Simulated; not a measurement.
## Blue phosphorene bilayer (AA) in a perpendicular field

What dipole does a perpendicular field induce in the blue phosphorene bilayer (AA), and does the gap follow? A positive field points along +c.

Calculated with an electronic-structure code; plane-wave DFT, LDA, built-in PAW.

### Step 1. Set-up

The cell holds 4 atoms: 4 P. Cell: a = 3.280 Å, b = 3.280 Å, c = 42.380 Å, α = 90.0°, β = 90.0°, γ = 120.0°. Regions: layer 1: blue phosphorene, 2 atoms (2 P); layer 2: blue phosphorene, 2 atoms (2 P). Vacuum lies along c.

### Step 2. Relaxation

The starting cell is a guess, so the in-plane lattice and the atoms are relaxed first, with the slab cut off from its images along the normal.

The input, input.yaml:

```yaml
crystal:
  lattice:
    - [3.28, 0.0, 0.0]
    - [-1.64, 2.8405633244, 0.0]
    - [0.0, 0.0, 42.3799999985]
  atoms:
    - { symbol: P, position: [0.6666666667, 0.3333333333, 0.4329872582] }
    - { symbol: P, position: [0.3333333333, 0.6666666667, 0.4622463426] }
    - { symbol: P, position: [0.6666666667, 0.3333333333, 0.5377536574] }
    - { symbol: P, position: [0.3333333333, 0.6666666667, 0.5670127418] }
  periodic: [true, true, false]
kpoints:
  mp_grid: { grid: [12, 12, 1] }
hamiltonian:
  xc: lda
scf:
  occupations: { method: fermi_dirac, width: 0.05 }
  convergence: { dr2_threshold: 1.0e-09 }
relax:
  f_tol: 0.004
  max_steps: 90
  cell: {}
output:
  write_potential: true
  write_density: true
  volumetric_format: npy
```

Started as:

```console
> dft run input.yaml --threads 2 --pin off --max-ram 3072MiB --backend cpu --events-out ev --progress --plain --runs-dir out
```

Numbers of over 12 decimals in the logs are rounded to 6 here.

Output:

```text
Warning: relax.cell: scf.convergence.dr2_threshold = 1e-9 eV is looser than the 1.62692628179e-10 eV advised for a relaxation that steers and ends on the stress (1e-10 eV for each atom of the cell: 4, times the square of relax.cell.stress_2d_tol = 0.05 N/m over 15.7 Å (the atoms' height at the walk's start and 5 Å past either face), 3.189e-2 GPa, over a crystal's default 0.05). What an SCF threshold leaves in a stress goes as its square root, and in the free energy as the threshold itself, and one threshold admits the most on a small cell: [figures from the program's tests cut] Set scf.convergence.dr2_threshold to 1.62692628179e-10 eV or tighter. [rest of the remark cut]
Engine: dft, aarch64-unknown-linux-gnu
Pseudopotentials: kind: paw
Pseudopotential: P, paw, valence charge 5, recommended cutoff 420 eV (normal), P.paw
Functional definition: SPW92
  exchange = slater_x
  correlation = pw_c
Crystal: 4 atoms, lattice volume = 394.856 Å³
Basis set: ecut = 420 eV, 7881 PW (Γ)
Bands: 14, of which v1, the nominal top of the filled ones, is band 10 counted from 1 (9 counted from 0)
Symmetry: 12 space group operations
Space group: P-3m1 (ITA 164), of the structure as read, at distance tolerance 7.3e-5 Å
k-points: 19 of 144
Non-local potential: P, projectors of the file, l = 0: 2, l = 1: 2, l = 2: 2
PAW form: soft (Blöchl's): semilocal exchange-correlation on the pseudo side does not see the compensation charge
PAW frozen core: P, regenerated for the run's functional, and the local potential with it (the file was generated under x = pbe(κ = 0.804, μ = 0.219515), c = pbe(β = 0.066725))
PAW one-centre angular grid: P, 110 points (default); XC on 64 Gauss nodes
Initial density: superposition of atomic densities (neutral atoms: chi_scale 0, normalization atom), corrected by the library's trained network
Initial wavefunctions: pseudopotential atomic-orbital guess
Functional: x = slater, c = lda
SCF iter   1: F=—  HF=-2903.452070 eV  |F-HF|=—  |Δ(HF+E_count)|=         —  Δρ=2.32e-3  dr2=4.06e-2  ethr=1.77e-3  ⟨swp⟩=13.3  Hψ=2902  notcnv=0
preconditioner: auto → Resta (q_TF=auto, 1.660 Å⁻¹)  ε∞=1.9  [insulator: Δε(μ)=0.883 eV  Ē_g=8.681 eV  σ=0.050 eV  W_gap=1.00  n_scr=22 (ndim 8)  ℏωp=8.4 eV  f_vac=0.759  D(μ)=0.00/eV (n_scr^D=0)  ε∞_Penn≈1.9  vacuum switching on, ρ_ref=5.5e-3 e/Å³]
SCF iter   2: F=—  HF=-2903.451251 eV  |F-HF|=—  |Δ(HF+E_count)|=   8.19e-4  Δρ=1.55e-3  dr2=3.54e-2  ethr=2.03e-4  ⟨swp⟩=4.3  Hψ=768  notcnv=0
SCF iter   3: F=—  HF=-2903.447185 eV  |F-HF|=—  |Δ(HF+E_count)|=   4.07e-3  Δρ=8.56e-4  dr2=4.57e-3  ethr=1.77e-4  ⟨swp⟩=2.3  Hψ=425  notcnv=0
SCF iter   4: F=—  HF=-2903.446975 eV  |F-HF|=—  |Δ(HF+E_count)|=   2.09e-4  Δρ=2.28e-4  dr2=4.06e-4  ethr=2.28e-5  ⟨swp⟩=2.8  Hψ=454  notcnv=0
SCF iter   5: F=—  HF=-2903.446978 eV  |F-HF|=—  |Δ(HF+E_count)|=   2.95e-6  Δρ=4.98e-5  dr2=1.62e-5  ethr=2.03e-6  ⟨swp⟩=3.0  Hψ=532  notcnv=0
SCF iter   6: F=—  HF=-2903.446980 eV  |F-HF|=—  |Δ(HF+E_count)|=   1.52e-6  Δρ=1.39e-5  dr2=1.66e-6  ethr=8.11e-8  ⟨swp⟩=2.7  Hψ=507  notcnv=0
SCF iter   7: F=—  HF=-2903.446986 eV  |F-HF|=—  |Δ(HF+E_count)|=   6.35e-6  Δρ=2.53e-6  dr2=6.54e-8  ethr=8.30e-9  ⟨swp⟩=3.3  Hψ=596  notcnv=0
SCF iter   8: F=—  HF=-2903.446986 eV  |F-HF|=—  |Δ(HF+E_count)|=   1.11e-8  Δρ=8.03e-7  dr2=5.06e-9  ethr=3.27e-10  ⟨swp⟩=2.8  Hψ=508  notcnv=0
SCF iter   9: F=-2903.446986 eV  HF=-2903.446986 eV  |F-HF|=5.41e-11  |Δ(HF+E_count)|=  9.26e-10  Δρ=1.06e-7  dr2=7.80e-11  ethr=5.00e-12  ⟨swp⟩=11.9  Hψ=2285  notcnv=0
SCF 1 converged in 9 iterations: F = -2903.446986 eV  dr2 = 7.80e-11
  greatest PAW one-centre occupation: 0.814 electrons in one spin orbital (limit 2), on the P atom at site 3 (counted from 0), in its partial waves of l = 0
relax step   1: F+E_penalty+E_count = -2903.44698619 eV  Δ(F+E_penalty+E_count) = +0.000e0 eV  max|allowed force component| = 2.039e-1 eV/Å  Δτ_max = 0.0000 Å  P = -3.411 N/m  Ω = 394.856 Å³  fix = [c, alpha, beta]  reactions: c -0.000 N/m  (9 SCF iters, accepted)
Crystal: 4 atoms, lattice volume = 382.022 Å³
Basis set: ecut = 420 eV, 7593 PW (Γ)
Initial density: handed on by an earlier stage of this run
Initial wavefunctions: those handed on with the density
iter 1 solved again at ethr=4.60e-4 eV; its pass at ethr=3.10e-3 eV (dr2=9.20e-2 eV) is discarded
SCF iter   1: F=—  HF=-2903.480216 eV  |F-HF|=—  |Δ(HF+E_count)|=         —  Δρ=6.13e-3  dr2=9.32e-2  ethr=4.60e-4  ⟨swp⟩=1.8  Hψ=3355  notcnv=0
preconditioner: auto → LDOS  [insulator: Δε(μ)=0.263 eV  Ē_g=8.809 eV  σ=0.050 eV  W_gap=0.80  n_scr=22 (ndim 8)  ℏωp=8.5 eV  f_vac=0.763  D(μ)=0.18/eV (n_scr^D=2)  ε∞_Penn≈1.9  β→1.0]
SCF iter   2: F=—  HF=-2903.481002 eV  |F-HF|=—  |Δ(HF+E_count)|=   7.86e-4  Δρ=2.28e-3  dr2=1.24e-1  ethr=4.60e-4  ⟨swp⟩=3.4  Hψ=640  notcnv=0
SCF iter   3: F=—  HF=-2903.467229 eV  |F-HF|=—  |Δ(HF+E_count)|=   1.38e-2  Δρ=1.31e-3  dr2=4.45e-2  ethr=4.60e-4  ⟨swp⟩=4.3  Hψ=675  notcnv=0
SCF iter   4: F=—  HF=-2903.462125 eV  |F-HF|=—  |Δ(HF+E_count)|=   5.10e-3  Δρ=4.65e-4  dr2=4.82e-3  ethr=2.22e-4  ⟨swp⟩=1.6  Hψ=454  notcnv=0
SCF iter   5: F=—  HF=-2903.461490 eV  |F-HF|=—  |Δ(HF+E_count)|=   6.34e-4  Δρ=8.36e-5  dr2=1.21e-4  ethr=2.41e-5  ⟨swp⟩=2.3  Hψ=444  notcnv=0
SCF iter   6: F=—  HF=-2903.461494 eV  |F-HF|=—  |Δ(HF+E_count)|=   3.67e-6  Δρ=1.61e-5  dr2=3.40e-6  ethr=6.06e-7  ⟨swp⟩=3.2  Hψ=590  notcnv=0
SCF iter   7: F=—  HF=-2903.461493 eV  |F-HF|=—  |Δ(HF+E_count)|=   8.13e-7  Δρ=4.61e-6  dr2=1.32e-7  ethr=1.70e-8  ⟨swp⟩=3.0  Hψ=559  notcnv=0
SCF iter   8: F=—  HF=-2903.461504 eV  |F-HF|=—  |Δ(HF+E_count)|=   1.10e-5  Δρ=1.50e-6  dr2=2.04e-8  ethr=6.61e-10  ⟨swp⟩=3.3  Hψ=610  notcnv=0
SCF iter   9: F=—  HF=-2903.461504 eV  |F-HF|=—  |Δ(HF+E_count)|=   5.19e-9  Δρ=6.27e-7  dr2=3.41e-9  ethr=1.02e-10  ⟨swp⟩=2.7  Hψ=500  notcnv=0
SCF iter  10: F=-2903.461504 eV  HF=-2903.461504 eV  |F-HF|=2.11e-10  |Δ(HF+E_count)|=   1.17e-9  Δρ=1.58e-7  dr2=2.76e-10  ethr=5.00e-12  ⟨swp⟩=11.8  Hψ=2239  notcnv=0
SCF 2 converged in 10 iterations: F = -2903.461504 eV  dr2 = 2.76e-10
  greatest PAW one-centre occupation: 0.815 electrons in one spin orbital (limit 2), on the P atom at site 3 (counted from 0), in its partial waves of l = 0
relax step   2: F+E_penalty+E_count = -2903.46150404 eV  Δ(F+E_penalty+E_count) = -1.452e-2 eV  max|allowed force component| = 4.666e-1 eV/Å  Δτ_max = 0.1871 Å  P = -0.463 N/m  Ω = 382.022 Å³  energy of the carried Pulay correction = +7.761e-4 eV  fix = [c, alpha, beta]  reactions: c -0.000 N/m  (10 SCF iters, accepted)
Crystal: 4 atoms, lattice volume = 379.260 Å³
Basis set: ecut = 420 eV, 7545 PW (Γ)
iter 1 solved again at ethr=5.75e-4 eV; its pass at ethr=3.10e-3 eV (dr2=1.15e-1 eV) is discarded
SCF iter   1: F=—  HF=-2903.503053 eV  |F-HF|=—  |Δ(HF+E_count)|=         —  Δρ=6.74e-3  dr2=1.16e-1  ethr=5.75e-4  ⟨swp⟩=1.8  Hψ=3352  notcnv=0
preconditioner: auto → Resta (q_TF=auto, 1.671 Å⁻¹)  ε∞=1.9  [insulator: Δε(μ)=0.969 eV  Ē_g=8.841 eV  σ=0.050 eV  W_gap=1.00  n_scr=22 (ndim 8)  ℏωp=8.5 eV  f_vac=0.754  D(μ)=0.00/eV (n_scr^D=0)  ε∞_Penn≈1.9  vacuum switching on, ρ_ref=5.7e-3 e/Å³]
SCF iter   2: F=—  HF=-2903.491392 eV  |F-HF|=—  |Δ(HF+E_count)|=   1.17e-2  Δρ=3.32e-3  dr2=6.64e-2  ethr=5.75e-4  ⟨swp⟩=3.1  Hψ=530  notcnv=0
SCF iter   3: F=—  HF=-2903.490131 eV  |F-HF|=—  |Δ(HF+E_count)|=   1.26e-3  Δρ=2.29e-3  dr2=6.28e-2  ethr=3.32e-4  ⟨swp⟩=3.4  Hψ=545  notcnv=0
SCF iter   4: F=—  HF=-2903.482179 eV  |F-HF|=—  |Δ(HF+E_count)|=   7.95e-3  Δρ=2.49e-4  dr2=1.94e-4  ethr=3.14e-4  ⟨swp⟩=2.4  Hψ=435  notcnv=0
SCF iter   5: F=—  HF=-2903.482406 eV  |F-HF|=—  |Δ(HF+E_count)|=   2.27e-4  Δρ=1.16e-4  dr2=1.03e-4  ethr=9.69e-7  ⟨swp⟩=3.6  Hψ=660  notcnv=0
SCF iter   6: F=—  HF=-2903.482382 eV  |F-HF|=—  |Δ(HF+E_count)|=   2.35e-5  Δρ=2.42e-5  dr2=1.81e-6  ethr=5.17e-7  ⟨swp⟩=2.7  Hψ=481  notcnv=0
SCF iter   7: F=—  HF=-2903.482392 eV  |F-HF|=—  |Δ(HF+E_count)|=   9.51e-6  Δρ=1.09e-5  dr2=6.94e-7  ethr=9.05e-9  ⟨swp⟩=3.2  Hψ=625  notcnv=0
SCF iter   8: F=—  HF=-2903.482392 eV  |F-HF|=—  |Δ(HF+E_count)|=   1.65e-7  Δρ=4.24e-6  dr2=9.60e-8  ethr=3.47e-9  ⟨swp⟩=2.4  Hψ=447  notcnv=0
SCF iter   9: F=—  HF=-2903.482392 eV  |F-HF|=—  |Δ(HF+E_count)|=   2.76e-8  Δρ=6.62e-7  dr2=2.50e-9  ethr=4.80e-10  ⟨swp⟩=2.8  Hψ=507  notcnv=0
SCF iter  10: F=-2903.482392 eV  HF=-2903.482392 eV  |F-HF|=8.55e-11  |Δ(HF+E_count)|=  5.86e-10  Δρ=9.39e-8  dr2=7.04e-11  ethr=5.00e-12  ⟨swp⟩=12.2  Hψ=2316  notcnv=0
SCF 3 converged in 10 iterations: F = -2903.482392 eV  dr2 = 7.04e-11
relax step   3: F+E_penalty+E_count = -2903.48239156 eV  Δ(F+E_penalty+E_count) = -2.089e-2 eV  max|allowed force component| = 1.793e-1 eV/Å  Δτ_max = 0.1948 Å  P = +0.071 N/m  Ω = 379.260 Å³  energy of the carried Pulay correction = +9.465e-4 eV  fix = [c, alpha, beta]  reactions: c +0.000 N/m  (10 SCF iters, accepted)
[...]
relax step   4: F+E_penalty+E_count = -2903.48421121 eV  Δ(F+E_penalty+E_count) = -1.820e-3 eV  max|allowed force component| = 1.161e-1 eV/Å  Δτ_max = 0.0539 Å  P = -0.207 N/m  Ω = 382.193 Å³  energy of the carried Pulay correction = +7.656e-4 eV  fix = [c, alpha, beta]  reactions: c -0.000 N/m  (8 SCF iters, accepted)
[...]
relax step   5: F+E_penalty+E_count = -2903.48544190 eV  Δ(F+E_penalty+E_count) = -1.231e-3 eV  max|allowed force component| = 9.481e-3 eV/Å  Δτ_max = 0.0047 Å  P = -0.005 N/m  Ω = 380.796 Å³  energy of the carried Pulay correction = +8.516e-4 eV  fix = [c, alpha, beta]  reactions: c -0.000 N/m  (7 SCF iters, accepted)
[...]
relax step   6: F+E_penalty+E_count = -2903.48546468 eV  Δ(F+E_penalty+E_count) = -2.278e-5 eV  max|allowed force component| = 3.732e-4 eV/Å  Δτ_max = 0.0050 Å  P = +0.002 N/m  Ω = 380.763 Å³  energy of the carried Pulay correction = +8.536e-4 eV  fix = [c, alpha, beta]  reactions: c +0.000 N/m  (7 SCF iters, accepted)
Initial wavefunctions: pseudopotential atomic-orbital guess (no wavefunctions were taken with the density)
iter 1 solved again at ethr=3.21e-7 eV; its pass at ethr=3.10e-3 eV (dr2=6.42e-5 eV) is discarded
SCF iter   1: F=—  HF=-2903.484777 eV  |F-HF|=—  |Δ(HF+E_count)|=         —  Δρ=1.83e-5  dr2=1.15e-7  ethr=3.21e-7  ⟨swp⟩=5.5  Hψ=4203  notcnv=0
preconditioner: auto → Resta (q_TF=auto, 1.670 Å⁻¹)  ε∞=1.9  [insulator: Δε(μ)=0.809 eV  Ē_g=8.851 eV  σ=0.050 eV  W_gap=1.00  n_scr=22 (ndim 8)  ℏωp=8.5 eV  f_vac=0.756  D(μ)=0.00/eV (n_scr^D=0)  ε∞_Penn≈1.9  vacuum switching on, ρ_ref=5.7e-3 e/Å³]
SCF iter   2: F=—  HF=-2903.484785 eV  |F-HF|=—  |Δ(HF+E_count)|=   8.23e-6  Δρ=9.30e-6  dr2=2.98e-8  ethr=5.74e-10  ⟨swp⟩=4.1  Hψ=756  notcnv=0
SCF iter   3: F=—  HF=-2903.484785 eV  |F-HF|=—  |Δ(HF+E_count)|=   8.95e-8  Δρ=6.85e-7  dr2=1.18e-8  ethr=1.49e-10  ⟨swp⟩=2.8  Hψ=466  notcnv=0
SCF iter   4: F=-2903.484785 eV  HF=-2903.484785 eV  |F-HF|=3.58e-10  |Δ(HF+E_count)|=   1.51e-9  Δρ=1.62e-7  dr2=4.11e-10  ethr=5.00e-12  ⟨swp⟩=13.3  Hψ=2742  notcnv=0
SCF 7 converged in 4 iterations: F = -2903.484785 eV  dr2 = 4.11e-10
relax step   7: F+E_penalty+E_count = -2903.48478547 eV  Δ(F+E_penalty+E_count) = +6.792e-4 eV  max|allowed force component| = 5.832e-4 eV/Å  Δτ_max = 0.0000 Å  P = -0.013 N/m  Ω = 380.763 Å³  fix = [c, alpha, beta]  reactions: c -0.000 N/m  stress off target by 1.31e-2 N/m on what of the cell is left free  SCF on the basis re-selected at this cell (its energy is not comparable with the rows above)  (4 SCF iters)
basis re-selected at this cell: Δ(F+E_penalty+E_count) = +6.792e-4 eV, ΔP = -0.015 N/m vs the last step (what re-selecting the basis moved, of the pressure what is left beyond the Pulay correction that the steps carried, after the strain that the cell walked since its last selection, with what the two solves' SCF thresholds leave and, on support functions, any second-order correction that the steps lacked; it is no m [...]
WARN: The output density's exchange-correlation potential varies sharply where the density is thin. Do not read a vacuum level from v_tot or v_xc, or from such a field of the output density. On a cell that repeats whose density bears no net charge and no dipole along the vacuum's axis use v_es (v_loc + v_h of the components); under efield.dipole_correction with no amplitude use v_es + v_field, which holds any externa [...]
SCF converged after 4 iterations
Free energy (F): -2903.484785 eV
Harris-Foulkes:  -2903.484785 eV  (|F-HF|=3.58e-10)
Internal energy: -2903.484756 eV  (E = F + TS)
E sigma→0 (E₀):  -2903.484771 eV
Entropy (-TS):   -0.000029 eV (-0.007 meV/atom)
Fermi energy:    -5.261756 eV
--- Per-component energies (eV) ---
  E_band       = -233.828646
  E_kinetic    = 281.476400
  E_local      = -32137.957231  (includes V_loc(G=0)·N_el)
  E_nonlocal   = 141.662053
  E_hartree    = 15878.190658
  E_xc         = -243.614466
  E_vxc        = -242.104072  (∫ρ·V_xc dr)
  E_paw        = -2160.256699  (= ΣΔE_a)
  E_vpaw       = -33.285772  (= ΣTr[D̂ρ^β])
  E_aug_tail   = 0.000013  (compensation charges beyond the density's cutoff)
  E_ewald      = 15336.545109
  E_core_change = 0.469406  (= ΣΔE_core)
  E_smearing   = -0.000029  (= −TS)
  E_closure    = -0.000000  (closes the sum)
  Σ components = -2903.484785   (vs F -2903.484785, Δ=0.00e0)
--- Forces (eV/Å), atoms counted from 1 ---
  atom   1  P      0.00000000    -0.00000000    -0.00018402
  atom   2  P      0.00000000     0.00000000     0.00058325
  atom   3  P      0.00000000    -0.00000000    -0.00058325
  atom   4  P      0.00000000     0.00000000     0.00018402
  max |Σ_I F_I| component: 7.40e-17 eV/Å
--- 2D stress c σ (N/m, compression-positive) ---
       -0.013121      -0.000000      -0.000000
       -0.000000      -0.013121      -0.000000
       -0.000000      -0.000000      -0.000000
  P = ½ c Tr σ = -0.0131 N/m
--- Band table (eV; the first three rows and the last of 19) ---
  k-point 0: bands = [... 6 lower, -6.4026, -6.3500, -6.3500, -5.8617, -2.3619, -2.3619, -2.3344, -2.3344]
  k-point 1: bands = [... 6 lower, -7.2608, -6.6731, -6.6164, -5.8014, -2.6820, -2.6406, -2.0198, -1.9961]
  k-point 2: bands = [... 6 lower, -7.3753, -7.2483, -7.1855, -5.7217, -3.4292, -3.3223, -1.4013, -1.2770]
  k-point 18: bands = [... 6 lower, -8.5336, -8.5336, -7.8453, -7.8453, -4.9127, -3.9973, -1.5571, -1.5571]
  the weakly bound empty levels are not read free of the cell's end (no_gap_told)
--- Relaxed structure (6 steps of the walk, 6 accepted, 1 SCFs on fresh bases) ---
  F+E_penalty+E_count = -2903.48478547 eV   max|allowed force component| = 5.832e-4 eV/Å   (the final SCF, on the basis selected at the relaxed cell)
  cell:  # Å, volume = 380.7634 Å³
    - [3.220934, 0, 0]
    - [-1.610467, 2.789410, 0]
    - [0, 0, 42.3799999985]
  atoms:
    - { symbol: P, position: [0.666667, 0.333333, 0.433821] }
    - { symbol: P, position: [0.333333, 0.666667, 0.463105] }
    - { symbol: P, position: [0.666667, 0.333333, 0.536895] }
    - { symbol: P, position: [0.333333, 0.666667, 0.566179] }
```

The job ended after 49 s (2 threads of Arm Neoverse N1, shared host; peak memory 0.49 GiB; 96 s of CPU time).

Step by step:

```csv
step,energy less that of the first step (eV),largest force component (eV/Å),volume (Å³)
1,0.0000,0.2039,394.86
2,-0.0145,0.4666,382.02
3,-0.0354,0.1793,379.26
4,-0.0372,0.1161,382.19
5,-0.0385,0.0095,380.80
6,-0.0385,0.0004,380.76
7*,-0.0378,0.0006,380.76
```

Relaxation steps marked * repeat the geometry before them on a plane-wave basis chosen anew for their cell, so energy and pressure can jump there.

The run keeps the 12 symmetry operations that it works with, so distortions that break them were not tested.

```csv
cell as run,before,after,change
a (Å),3.280,3.221,-1.8 %
b (Å),3.280,3.221,-1.8 %
```

The atoms that moved most (Å, along periodic axes as changes of fractional coordinates times the final cell, across vacuum about the mean position):

```csv
atom,dx,dy,dz,length
P3,0.000,0.000,-0.036,0.036
P2,0.000,0.000,0.036,0.036
P1,0.000,0.000,0.035,0.035
P4,0.000,0.000,-0.035,0.035
```

The relaxed structure:

```xyz
4
Lattice="3.2209 0.0000 0.0000 -1.6105 2.7894 0.0000 0.0000 0.0000 42.3800" Properties=species:S:1:pos:R:3
P     1.6105    0.9298   18.3853
P     0.0000    1.8596   19.6264
P     1.6105    0.9298   22.7536
P     0.0000    1.8596   23.9947
```

The lattice constant a goes from 3.280 to 3.221 Å.

[end of part 1 of 3]

[Logs are printed without paths, hosts, clocks, repeated set-up lines and the standing remarks that a program may print on its own settings, such as how far it seeks lower states.]

[Hosts, paths, dates, database ids (printed as entryN), source tags and the programs' standing remarks are cut or masked in the printed files.]

[Maps of the electrostatic potential energy from the program leave out the sawtooth potential of an applied field or a dipole correction, so their vacuum need not be flat; planar profiles and work functions include it.]
